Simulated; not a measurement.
## Is AlWAu in the AlB2 type a stable metal?

Question: is the lattice of AlWAu in the AlB2 type stable, and if so, what are its coupling constant and resistivity?

Program: an electronic-structure code. Level of theory: DFT PBE, scalar-relativistic, plane waves, PAW; PAW set soft_1. Results are calculated unless marked as measured.

The structure was built from a prototype and need not be the compound's stable phase.

## 1. The starting structure

The structure is hexagonal, space group P-6m2 (No. 187). Conventional cell: a = 3.786 Å, b = 3.786 Å, c = 3.976 Å, α = 90.00°, β = 90.00°, γ = 120.00°. W has 6 Au at 2.95 Å and 6 Al at 2.95 Å nearest. Nearest to Al lie 3 Au at 2.19 Å and 6 W at 2.95 Å. Nearest to Au lie 3 Al at 2.19 Å and 6 W at 2.95 Å. Farther neighbours are not listed.

Structure file:

```cif
data_structure
_symmetry_space_group_name_H-M 'P 1'
_symmetry_Int_Tables_number 1
_cell_length_a 3.7864
_cell_length_b 3.7864
_cell_length_c 3.9758
_cell_angle_alpha 90.000
_cell_angle_beta 90.000
_cell_angle_gamma 120.000
_cell_volume 49.36
loop_
_atom_site_label
_atom_site_type_symbol
_atom_site_fract_x
_atom_site_fract_y
_atom_site_fract_z
_atom_site_occupancy
W1 W 0.00000 0.00000 0.00000 1
Al2 Al 0.33333 0.66667 0.50000 1
Au3 Au 0.66667 0.33333 0.50000 1
```

## 2. Rough relaxation

Large forces or a large pressure at the start call for a first relaxation with loose thresholds.

Contents of input.yaml:

```yaml
crystal:
  lattice:
    - [3.78643, 0.0, 0.0]
    - [-1.89322, 3.27915, 0.0]
    - [0.0, 0.0, 3.97576]
  atoms:
    - { symbol: W, position: [0.0, 0.0, 0.0] }
    - { symbol: Al, position: [0.33333333, 0.66666667, 0.5] }
    - { symbol: Au, position: [0.66666667, 0.33333333, 0.5] }
kpoints:
  mp_grid: { grid: [6, 6, 6] }
hamiltonian:
  xc: pbe
  pseudopotentials: { kind: paw, paw: { folder: soft_1 } }
scf:
  occupations: { method: gaussian, width: 0.1 }
output:
  forces: true
  stress: true
  eigenvalues: true
relax:
  adjacent_minimum: "off"
  f_tol: 0.05
  max_steps: 80
  cell: { stress_tol: 0.5 }
```

The run is started by

```sh
$ dft run input.yaml --threads 4 --pin off --max-ram 12288MiB --backend cpu --events-out ev --progress --plain --runs-dir out
```

Numbers of over 12 decimals in the logs are rounded to 6 here.

Output:

```text
The last accepted step is kept in <dir> (removed where the run ends without a failure and the disk answers)
Engine: dft, aarch64-unknown-linux-gnu
Pseudopotentials: kind: paw
Pseudopotential: W, paw, valence charge 14, recommended cutoff 420 eV (normal), soft_1/W.paw
Pseudopotential: Al, paw, valence charge 3, recommended cutoff 420 eV (normal), soft_1/Al.paw
Pseudopotential: Au, paw, valence charge 19, recommended cutoff 420 eV (normal), soft_1/Au.paw
Functional definition: PBE
  parameter kappa = 0.804
  parameter beta = 0.066725
  exchange = pbe_x(kappa = kappa, mu = beta*pi^2/3)
  correlation = pbe_c(beta = beta)
Crystal: 3 atoms, lattice volume = 49.364 Å³
Basis set: ecut = 420 eV, 985 PW (Γ), exchange–correlation on 54×54×54 points (8 copies of the dense FFT grid, shifted against one another)
Bands: 22, of which v1, the nominal top of the filled ones, is band 18 counted from 1 (17 counted from 0)
Symmetry: 12 space group operations
Space group: P-6m2 (ITA 187), of the structure as read, at distance tolerance 3.7e-5 Å
k-points: 28 of 216 (time reversal used)
Non-local potential: W, projectors of the file, l = 0: 3, l = 1: 2, l = 2: 2, l = 3: 1
Non-local potential: Al, projectors of the file, l = 0: 2, l = 1: 2, l = 2: 1
Non-local potential: Au, projectors of the file, l = 0: 3, l = 1: 2, l = 2: 2, l = 3: 1
PAW form: soft (Blöchl's): semilocal exchange-correlation on the pseudo side does not see the compensation charge
PAW one-centre angular grid: W, 590 points (default); XC on 64 Gauss nodes
PAW one-centre angular grid: Al, 110 points (default); XC on 64 Gauss nodes
PAW one-centre angular grid: Au, 590 points (default); XC on 64 Gauss nodes
Initial density: superposition of atomic densities (chi_scale 0.1, normalization cell, long waves kept (reshape's long-wave potential 0.00 eV rms))
Initial wavefunctions: pseudopotential atomic-orbital guess
Functional: x = pbe(κ = 0.804, μ = 0.219515), c = pbe(β = 0.066725)
SCF iter   1: F=—  HF=-24074.163558 eV  |F-HF|=—  |Δ(HF+E_count)|=         —  Δρ=1.25e-1  dr2=1.04e1  ethr=3.10e-3  ⟨swp⟩=5.0  Hψ=2463  notcnv=0
preconditioner: auto → Resta (q_TF=auto, 2.588 Å⁻¹)  ε∞=14.4  [insulator: Δε(μ)=0.108 eV  Ē_g=6.457 eV  σ=0.100 eV  W_gap=0.52  n_scr=20 (ndim 8)  ℏωp=23.6 eV  f_vac=0.000  D(μ)=0.41/eV (n_scr^D=0)  ε∞_Penn≈14.4]
SCF iter   2: F=—  HF=-24072.206198 eV  |F-HF|=—  |Δ(HF+E_count)|=    1.96e0  Δρ=5.24e-2  dr2=1.84e0  ethr=3.10e-3  ⟨swp⟩=2.4  Hψ=1438  notcnv=0
preconditioner: auto → Kerker (q_TF=auto, 2.588 Å⁻¹)  [metal: Δε(μ)=0.060 eV  Ē_g=6.787 eV  σ=0.100 eV  W_gap=0.30  n_scr=20 (ndim 8)  ℏωp=23.6 eV  f_vac=0.000  D(μ)=0.60/eV (n_scr^D=0)]
SCF iter   3: F=—  HF=-24071.753279 eV  |F-HF|=—  |Δ(HF+E_count)|=   4.53e-1  Δρ=1.16e-2  dr2=8.24e-2  ethr=3.10e-3  ⟨swp⟩=2.0  Hψ=1097  notcnv=0
SCF iter   4: F=—  HF=-24071.733800 eV  |F-HF|=—  |Δ(HF+E_count)|=   1.95e-2  Δρ=2.29e-3  dr2=2.27e-3  ethr=2.29e-4  ⟨swp⟩=2.1  Hψ=1058  notcnv=0
SCF iter   5: F=—  HF=-24071.733213 eV  |F-HF|=—  |Δ(HF+E_count)|=   5.87e-4  Δρ=4.62e-4  dr2=2.00e-4  ethr=6.30e-6  ⟨swp⟩=2.2  Hψ=966  notcnv=0
SCF iter   6: F=—  HF=-24071.733156 eV  |F-HF|=—  |Δ(HF+E_count)|=   5.72e-5  Δρ=1.12e-4  dr2=9.28e-6  ethr=5.55e-7  ⟨swp⟩=2.0  Hψ=891  notcnv=0
SCF iter   7: F=—  HF=-24071.733139 eV  |F-HF|=—  |Δ(HF+E_count)|=   1.71e-5  Δρ=2.06e-5  dr2=1.98e-7  ethr=2.58e-8  ⟨swp⟩=2.0  Hψ=886  notcnv=0
SCF iter   8: F=-24071.733139 eV  HF=-24071.733139 eV  |F-HF|=1.42e-9  |Δ(HF+E_count)|=   5.03e-9  Δρ=4.23e-6  dr2=8.77e-9  ethr=2.78e-10  ⟨swp⟩=5.0  Hψ=2550  notcnv=0
SCF 1 converged in 8 iterations: F = -24071.733139 eV  dr2 = 8.77e-9
  greatest PAW one-centre occupation: 1.000 electrons in one spin orbital (limit 2), on the Au atom at site 2 (counted from 0), in its partial waves of l = 0
relax step   1: F+E_penalty+E_count = -24071.73313868 eV  Δ(F+E_penalty+E_count) = +0.000e0 eV  max|allowed force component| = 8.327e-17 eV/Å  Δτ_max = 0.0000 Å  P = +17.055 GPa  Ω = 49.364 Å³  (8 SCF iters, dr2 threshold 1.00e-7 eV, accepted)
Crystal: 3 atoms, lattice volume = 51.301 Å³
Basis set: ecut = 420 eV, 1021 PW (Γ), exchange–correlation on 54×54×54 points (8 copies of the dense FFT grid, shifted against one another)
Initial density: handed on by an earlier stage of this run
Initial wavefunctions: those handed on with the density
iter 1 solved again at ethr=8.30e-5 eV; its pass at ethr=3.10e-3 eV (dr2=2.99e-2 eV) is discarded
SCF iter   1: F=—  HF=-24072.606553 eV  |F-HF|=—  |Δ(HF+E_count)|=         —  Δρ=7.55e-3  dr2=3.07e-2  ethr=8.30e-5  ⟨swp⟩=1.0  Hψ=3541  notcnv=0
preconditioner: auto → Kerker (q_TF=auto, 2.572 Å⁻¹)  [metal: Δε(μ)=0.101 eV  Ē_g=6.795 eV  σ=0.100 eV  W_gap=0.46  n_scr=20 (ndim 8)  ℏωp=23.2 eV  f_vac=0.000  D(μ)=0.82/eV (n_scr^D=2)]
SCF iter   2: F=—  HF=-24072.599093 eV  |F-HF|=—  |Δ(HF+E_count)|=   7.46e-3  Δρ=3.85e-3  dr2=6.59e-3  ethr=8.30e-5  ⟨swp⟩=2.2  Hψ=772  notcnv=0
SCF iter   3: F=—  HF=-24072.597786 eV  |F-HF|=—  |Δ(HF+E_count)|=   1.31e-3  Δρ=1.11e-3  dr2=7.04e-4  ethr=1.83e-5  ⟨swp⟩=2.0  Hψ=855  notcnv=0
SCF iter   4: F=—  HF=-24072.597676 eV  |F-HF|=—  |Δ(HF+E_count)|=   1.10e-4  Δρ=3.09e-4  dr2=8.10e-5  ethr=1.96e-6  ⟨swp⟩=2.0  Hψ=851  notcnv=0
SCF iter   5: F=—  HF=-24072.597626 eV  |F-HF|=—  |Δ(HF+E_count)|=   5.02e-5  Δρ=9.96e-5  dr2=7.94e-6  ethr=2.25e-7  ⟨swp⟩=2.0  Hψ=869  notcnv=0
SCF iter   6: F=—  HF=-24072.597624 eV  |F-HF|=—  |Δ(HF+E_count)|=   2.14e-6  Δρ=2.58e-5  dr2=3.56e-7  ethr=2.20e-8  ⟨swp⟩=2.0  Hψ=835  notcnv=0
SCF iter   7: F=-24072.597624 eV  HF=-24072.597624 eV  |F-HF|=1.39e-8  |Δ(HF+E_count)|=   5.96e-8  Δρ=6.94e-6  dr2=2.48e-8  ethr=8.33e-10  ⟨swp⟩=4.9  Hψ=2316  notcnv=0
SCF 2 converged in 7 iterations: F = -24072.597624 eV  dr2 = 2.48e-8
relax step   2: F+E_penalty+E_count = -24072.59762351 eV  Δ(F+E_penalty+E_count) = -8.645e-1 eV  max|allowed force component| = 1.326e-16 eV/Å  Δτ_max = 0.0000 Å  P = +3.619 GPa  Ω = 51.301 Å³  energy of the carried Pulay correction = -7.687e-4 eV  (7 SCF iters, dr2 threshold 3.00e-7 eV, accepted)
Crystal: 3 atoms, lattice volume = 50.482 Å³
Basis set: ecut = 420 eV, 959 PW (Γ), exchange–correlation on 54×54×54 points (8 copies of the dense FFT grid, shifted against one another)
iter 1 solved again at ethr=7.35e-5 eV; its pass at ethr=3.10e-3 eV (dr2=2.64e-2 eV) is discarded
SCF iter   1: F=—  HF=-24072.969396 eV  |F-HF|=—  |Δ(HF+E_count)|=         —  Δρ=6.10e-3  dr2=2.67e-2  ethr=7.35e-5  ⟨swp⟩=1.0  Hψ=3355  notcnv=0
[...]
relax step   3: F+E_penalty+E_count = -24072.96295165 eV  Δ(F+E_penalty+E_count) = -3.653e-1 eV  max|allowed force component| = 7.710e-17 eV/Å  Δτ_max = 0.0000 Å  P = +3.001 GPa  Ω = 50.482 Å³  energy of the carried Pulay correction = -5.300e-4 eV  (6 SCF iters, dr2 threshold 3.00e-7 eV, accepted)
[... from here on, the SCF cycles and remarks between the steps are left out ...]
relax step   4: F+E_penalty+E_count = -24073.23955428 eV  Δ(F+E_penalty+E_count) = -2.766e-1 eV  max|allowed force component| = 6.476e-17 eV/Å  Δτ_max = 0.0000 Å  P = +1.824 GPa  Ω = 49.914 Å³  energy of the carried Pulay correction = -3.798e-4 eV  (6 SCF iters, dr2 threshold 3.00e-7 eV, accepted)
relax step   5: F+E_penalty+E_count = -24073.49832593 eV  Δ(F+E_penalty+E_count) = -2.588e-1 eV  max|allowed force component| = 4.318e-17 eV/Å  Δτ_max = 0.0000 Å  P = +1.735 GPa  Ω = 49.111 Å³  energy of the carried Pulay correction = -1.385e-4 eV  (6 SCF iters, dr2 threshold 3.00e-7 eV, accepted)
relax step   6: F+E_penalty+E_count = -24073.81891103 eV  Δ(F+E_penalty+E_count) = -3.206e-1 eV  max|allowed force component| = 3.547e-17 eV/Å  Δτ_max = 0.0000 Å  P = +3.416 GPa  Ω = 47.954 Å³  energy of the carried Pulay correction = +2.428e-4 eV  (6 SCF iters, dr2 threshold 3.00e-7 eV, accepted)
relax step   7: F+E_penalty+E_count = -24073.93639111 eV  Δ(F+E_penalty+E_count) = -1.175e-1 eV  max|allowed force component| = 2.544e-17 eV/Å  Δτ_max = 0.0000 Å  P = +4.466 GPa  Ω = 47.419 Å³  energy of the carried Pulay correction = +3.890e-4 eV  (6 SCF iters, dr2 threshold 3.00e-7 eV, accepted)
relax step   8: F+E_penalty+E_count = -24073.95410474 eV  Δ(F+E_penalty+E_count) = -1.771e-2 eV  max|allowed force component| = 5.166e-17 eV/Å  Δτ_max = 0.0000 Å  P = -0.363 GPa  Ω = 48.543 Å³  energy of the carried Pulay correction = -3.244e-5 eV  (6 SCF iters, dr2 threshold 3.00e-7 eV, accepted)
relax step   9: F+E_penalty+E_count = -24073.95445199 eV  Δ(F+E_penalty+E_count) = -3.472e-4 eV  max|allowed force component| = 4.934e-17 eV/Å  Δτ_max = 0.0000 Å  P = -0.015 GPa  Ω = 48.460 Å³  energy of the carried Pulay correction = +4.472e-7 eV  (6 SCF iters, dr2 threshold 3.00e-7 eV, accepted)
relax step  10: F+E_penalty+E_count = -24073.97546201 eV  Δ(F+E_penalty+E_count) = -2.101e-2 eV  max|allowed force component| = 5.397e-17 eV/Å  Δτ_max = 0.0000 Å  P = +0.676 GPa  Ω = 48.460 Å³  stress off target by 9.88e-1 GPa  SCF on the basis re-selected at this cell (its energy is not comparable with the rows above)  (6 SCF iters)
relax step  11: F+E_penalty+E_count = -24073.97621424 eV  Δ(F+E_penalty+E_count) = -7.522e-4 eV  max|allowed force component| = 4.472e-17 eV/Å  Δτ_max = 0.0000 Å  P = +0.065 GPa  Ω = 48.621 Å³  energy of the carried Pulay correction = -5.846e-5 eV  (6 SCF iters, dr2 threshold 3.00e-7 eV, accepted)
iter 1 solved again at ethr=1.25e-8 eV; its pass at ethr=3.10e-3 eV (dr2=4.48e-6 eV) is discarded
SCF iter   1: F=—  HF=-24073.976265 eV  |F-HF|=—  |Δ(HF+E_count)|=         —  Δρ=3.18e-5  dr2=1.62e-8  ethr=1.25e-8  ⟨swp⟩=3.1  Hψ=4117  notcnv=0
preconditioner: auto → none  [metal: Δε(μ)=0.078 eV  Ē_g=6.817 eV  σ=0.100 eV  W_gap=0.42  n_scr=8 (ndim 8)  ℏωp=23.8 eV  f_vac=0.000  D(μ)=3.34/eV (n_scr^D=32)]
SCF iter   2: F=—  HF=-24073.976264 eV  |F-HF|=—  |Δ(HF+E_count)|=   1.34e-6  Δρ=1.59e-5  dr2=4.15e-9  ethr=4.49e-11  ⟨swp⟩=2.1  Hψ=1046  notcnv=0
iter 3 did not close the SCF: its close was put off for the readings that it lacked (scf_convergence_deferred on its scf_iter line)
SCF iter   3: F=-24073.976264 eV  HF=-24073.976264 eV  |F-HF|=1.17e-8  |Δ(HF+E_count)|=   2.36e-7  Δρ=3.48e-6  dr2=2.98e-10  ethr=1.15e-11  ⟨swp⟩=2.4  Hψ=809  notcnv=0
iter 4 did not close the SCF: its close was put off for the readings that it lacked (scf_convergence_deferred on its scf_iter line)
SCF iter   4: F=-24073.976264 eV  HF=-24073.976264 eV  |F-HF|=2.55e-11  |Δ(HF+E_count)|=   1.18e-8  Δρ=2.84e-7  dr2=1.98e-11  ethr=1.00e-12  ⟨swp⟩=2.6  Hψ=1106  notcnv=0
iter 5 did not close the SCF: its close was put off for the readings that it lacked (scf_convergence_deferred on its scf_iter line)
SCF iter   5: F=-24073.976264 eV  HF=-24073.976264 eV  |F-HF|=1.09e-11  |Δ(HF+E_count)|=  1.09e-11  Δρ=1.41e-7  dr2=4.76e-12  ethr=1.00e-12  ⟨swp⟩=1.0  Hψ=616  notcnv=0
iter 6 did not close the SCF: its close was put off for the readings that it lacked (scf_convergence_deferred on its scf_iter line)
SCF iter   6: F=-24073.976264 eV  HF=-24073.976264 eV  |F-HF|=3.64e-12  |Δ(HF+E_count)|=  1.82e-11  Δρ=5.54e-9  dr2=1.70e-14  ethr=1.00e-12  ⟨swp⟩=1.0  Hψ=616  notcnv=0
SCF iter   7: F=-24073.976264 eV  HF=-24073.976264 eV  |F-HF|=3.64e-12  |Δ(HF+E_count)|=  3.64e-12  Δρ=1.60e-9  dr2=8.26e-16  ethr=1.00e-12  ⟨swp⟩=1.0  Hψ=1344  notcnv=0
SCF 12 converged in 7 iterations: F = -24073.976264 eV  dr2 = 8.26e-16
relax step  12: F+E_penalty+E_count = -24073.97626418 eV  Δ(F+E_penalty+E_count) = -4.993e-5 eV  max|allowed force component| = 2.930e-17 eV/Å  Δτ_max = 0.0000 Å  P = +0.065 GPa  Ω = 48.621 Å³  stress off target by 9.19e-2 GPa  SCF on the basis re-selected at this cell (its energy is not comparable with the rows above)  (7 SCF iters)
basis re-selected at this cell: Δ(F+E_penalty+E_count) = -4.993e-5 eV, ΔP = +0.000 GPa vs the last step (what re-selecting the basis moved, of the pressure what is left beyond the Pulay correction that the steps carried, after the strain that the cell walked since its last selection, with what the two solves' SCF thresholds leave and, on support functions, any second-order correction that the steps lacked; it is no m [...]
SCF converged after 7 iterations
Free energy (F): -24073.976264 eV
Harris-Foulkes:  -24073.976264 eV  (|F-HF|=3.64e-12)
Internal energy: -24073.959557 eV  (E = F + TS)
E sigma→0 (E₀):  -24073.967910 eV
Entropy (-TS):   -0.016707 eV (-5.569 meV/atom)
Fermi energy:    17.385613 eV
--- Per-component energies (eV) ---
  E_band       = -402.636810
  E_kinetic    = 1020.204455
  E_local      = -3151.994100  (includes V_loc(G=0)·N_el)
  E_nonlocal   = 80.409893
  E_hartree    = 1364.826371
  E_xc         = -520.870556
  E_vxc        = -522.409029  (∫ρ·V_xc dr)
  E_paw        = -18776.733924  (= ΣΔE_a)
  E_vpaw       = -558.502569  (= ΣTr[D̂ρ^β])
  E_aug_tail   = 0.001798  (compensation charges beyond the density's cutoff)
  E_ewald      = -4089.803492
  E_smearing   = -0.016707  (= −TS)
  E_closure    = 0.000000  (closes the sum)
  Σ components = -24073.976264   (vs F -24073.976264, Δ=0.00e0)
--- Forces (eV/Å), atoms counted from 1 ---
  atom   1  W      0.00000000     0.00000000     0.00000000
  atom   2  Al     0.00000000    -0.00000000     0.00000000
  atom   3  Au    -0.00000000     0.00000000     0.00000000
  max |Σ_I F_I| component: 6.71e-17 eV/Å
--- Stress (GPa, compression-positive) ---
        0.091906       0.000000       0.000000
        0.000000       0.091906       0.000000
        0.000000       0.000000       0.011703
  P = ⅓ Tr σ = 0.0652 GPa (0.652 kbar)
--- Band table (eV; the first three rows and the last of 28) ---
  k-point 0: bands = [... 14 lower, 14.5025, 14.6185, 14.6185, 18.7742, 19.2491, 19.2491, 20.5998, 20.5998]
  k-point 1: bands = [... 14 lower, 15.3960, 15.4179, 15.4179, 17.9652, 17.9652, 19.0314, 21.7088, 22.1871]
  k-point 2: bands = [... 14 lower, 16.3315, 16.3398, 16.3398, 17.2597, 17.2597, 20.0378, 20.6575, 22.2847]
  k-point 27: bands = [... 14 lower, 14.9556, 15.5989, 15.8307, 16.6198, 18.4574, 18.7874, 20.2201, 20.4888]
--- Relaxed structure (10 steps of the walk, 10 accepted, 2 SCFs on fresh bases) ---
  F+E_penalty+E_count = -24073.97626418 eV   max|allowed force component| = 2.930e-17 eV/Å   (the final SCF, on the basis selected at the relaxed cell)
  cell:  # Å, volume = 48.6215 Å³
    - [4.430970, 3.3781418389052134e-6, 0.0]
    - [-2.215488, 3.837331, 0.0]
    - [0.0, 0.0, 2.859565]
  atoms:
    - { symbol: W, position: [0, 0, 0.0] }
    - { symbol: Al, position: [0.333333, 0.666667, 0.500000] }
    - { symbol: Au, position: [0.666667, 0.333333, 0.500000] }
```

It took 12 s on 4 threads of Arm Neoverse V1, shared host; peak memory 0.38 GiB.

Step by step:

```csv
step,energy less that of the first step (eV),largest force component (eV/Å),pressure (GPa),volume (Å³)
1,0.0000,0.0000,17.05,49.36
2,-0.8645,0.0000,3.62,51.30
3,-1.2298,0.0000,3.00,50.48
4,-1.5064,0.0000,1.82,49.91
5,-1.7652,0.0000,1.74,49.11
6,-2.0858,0.0000,3.42,47.95
7,-2.2033,0.0000,4.47,47.42
8,-2.2210,0.0000,-0.36,48.54
9,-2.2213,0.0000,-0.02,48.46
10*,-2.2423,0.0000,0.68,48.46
11,-2.2431,0.0000,0.07,48.62
12*,-2.2431,0.0000,0.07,48.62
```

Relaxation steps marked * repeat the geometry before them on a plane-wave basis chosen anew for their cell, so energy and pressure can jump there.

Forces are held to the 12 operations that the run works with; a distortion that breaks them can't arise in this run.

```csv
cell as run,before,after,change
a (Å),3.786,4.431,+17.0 %
b (Å),3.786,4.431,+17.0 %
c (Å),3.976,2.860,-28.1 %
volume (Å³/atom),16.45,16.21,-1.5 %
```

Final coordinates:

```xyz
3
Lattice="4.4310 0.0000 0.0000 -2.2155 3.8373 0.0000 0.0000 0.0000 2.8596" Properties=species:S:1:pos:R:3 pbc="T T T"
W     0.0000    0.0000    0.0000
Al    0.0000    2.5582    1.4298
Au    2.2155    1.2791    1.4298
```

This step gave:

- pressure: 0.06517 GPa
- volume per atom: 16.21 Å³/atom
- metallic on mesh: yes
- gap on the k-mesh: 0 eV

The largest force is now zero by symmetry and the largest stress component 0.092 GPa.

## 3. Relaxing cell and atoms

Lattice constant and positions set the bands and the force constants, so the cell is relaxed first.

input.yaml, the sections that differ from step 2:

```yaml
crystal:
  lattice:
    - [4.4309698555, 3.3781e-06, 0.0]
    - [-2.2154878533, 3.8373307692, 0.0]
    - [0.0, 0.0, 2.8595652617]
  atoms:
    - { symbol: W, position: [0.0, 0.0, 0.0] }
    - { symbol: Al, position: [0.3333333333, 0.6666666667, 0.5] }
    - { symbol: Au, position: [0.6666666667, 0.3333333333, 0.5] }
kpoints:
  mp_grid: { grid: [9, 9, 10] }
relax:
  adjacent_minimum: "off"
  f_tol: 0.005
  max_steps: 80
  cell: { stress_tol: 0.05 }
# hamiltonian, scf, output: as in step 2
```

Output:

```text
[the first part of the log is left out]
  E_vxc        = -522.410529  (∫ρ·V_xc dr)
  E_paw        = -18776.737203  (= ΣΔE_a)
  E_vpaw       = -558.506670  (= ΣTr[D̂ρ^β])
  E_aug_tail   = 0.001798  (compensation charges beyond the density's cutoff)
  E_ewald      = -4089.803492
  E_smearing   = -0.013422  (= −TS)
  E_closure    = -0.000000  (closes the sum)
  Σ components = -24073.986924   (vs F -24073.986924, Δ=0.00e0)
[...]
--- Stress (GPa, compression-positive) ---
        0.028906       0.000000       0.000000
        0.000000       0.028906      -0.000000
        0.000000      -0.000000      -0.021583
  P = ⅓ Tr σ = 0.0121 GPa (0.121 kbar)
--- Band table (eV; the first three rows and the last of 72) ---
[...]
--- Relaxed structure (1 steps of the walk, 1 accepted, 1 SCFs on fresh bases) ---
[...]
cell:  # Å, volume = 48.6215 Å³
    - [4.430970, 3.378117079917809e-6, 0.0]
    - [-2.215488, 3.837331, 0.0]
    - [0.0, 0.0, 2.8595652617]
  atoms:
    - { symbol: W, position: [0.0, 0.0, 0.0] }
    - { symbol: Al, position: [0.333333, 0.666667, 0.5] }
    - { symbol: Au, position: [0.666667, 0.333333, 0.5] }
```

Elapsed: 5.6 s, on 4 threads; peak memory 0.44 GiB; 21 s of CPU time.

Little changed from the start: no atom moved by 0.005 Å and no cell edge by 0.1 %.

This step gave:

* pressure: 0.01208 GPa

The largest force is now zero by symmetry and the largest stress component 0.029 GPa.

## 4. Relaxing tightly for phonons

No force is left; the cell is relaxed once more with another smearing and tight thresholds.

input.yaml, as its differences from that of step 3:

```diff
@@ -15,3 +15,3 @@
 scf:
-  occupations: { method: gaussian, width: 0.1 }
+  occupations: { method: methfessel_paxton, width: 0.2 }
 output:
@@ -22,4 +22,4 @@
   adjacent_minimum: "off"
-  f_tol: 0.005
-  max_steps: 80
-  cell: { stress_tol: 0.05 }
+  f_tol: 0.001
+  max_steps: 60
+  cell: { stress_tol: 0.01 }
```

Output:

```text
[the first part of the log is left out]
  E_vxc        = -522.410864  (∫ρ·V_xc dr)
  E_paw        = -18776.738785  (= ΣΔE_a)
  E_vpaw       = -558.510268  (= ΣTr[D̂ρ^β])
  E_aug_tail   = 0.001798  (compensation charges beyond the density's cutoff)
  E_ewald      = -4089.792009
  E_smearing   = 0.001766  (= −TS)
  E_closure    = 0.000000  (closes the sum)
  Σ components = -24073.979727   (vs F -24073.979727, Δ=0.00e0)
[...]
--- Stress (GPa, compression-positive) ---
        0.002738      -0.000000       0.000000
       -0.000000       0.002738      -0.000000
        0.000000      -0.000000       0.003876
  P = ⅓ Tr σ = 0.0031 GPa (0.031 kbar)
--- Band table (eV; the first three rows and the last of 72) ---
[...]
--- Relaxed structure (4 steps of the walk, 3 accepted, 1 SCFs on fresh bases) ---
[...]
cell:  # Å, volume = 48.6197 Å³
    - [4.431226, 3.3783121524697085e-6, 0]
    - [-2.215616, 3.837552, 0]
    - [0, 0, 2.859132]
  atoms:
    - { symbol: W, position: [0, 0, 0] }
    - { symbol: Al, position: [0.333333, 0.666667, 0.5] }
    - { symbol: Au, position: [0.666667, 0.333333, 0.5] }
```

Elapsed: 11 s, on 4 threads; peak memory 0.45 GiB.

Little changed from the start: no atom moved by 0.005 Å and no cell edge by 0.1 %.

This step gave:

```
pressure : 0.003117 GPa
```

The largest force is now zero by symmetry and the largest stress component 0.0039 GPa, small enough for phonons.

(Part 1 of 2 ends here.)

[Logs are printed without paths, hosts, clocks, repeated set-up lines and the standing remarks that a program may print on its own settings, such as how far it seeks lower states.]

[Hosts, paths, dates, database ids (printed as entryN), source tags and the programs' standing remarks are cut or masked in the printed files.]
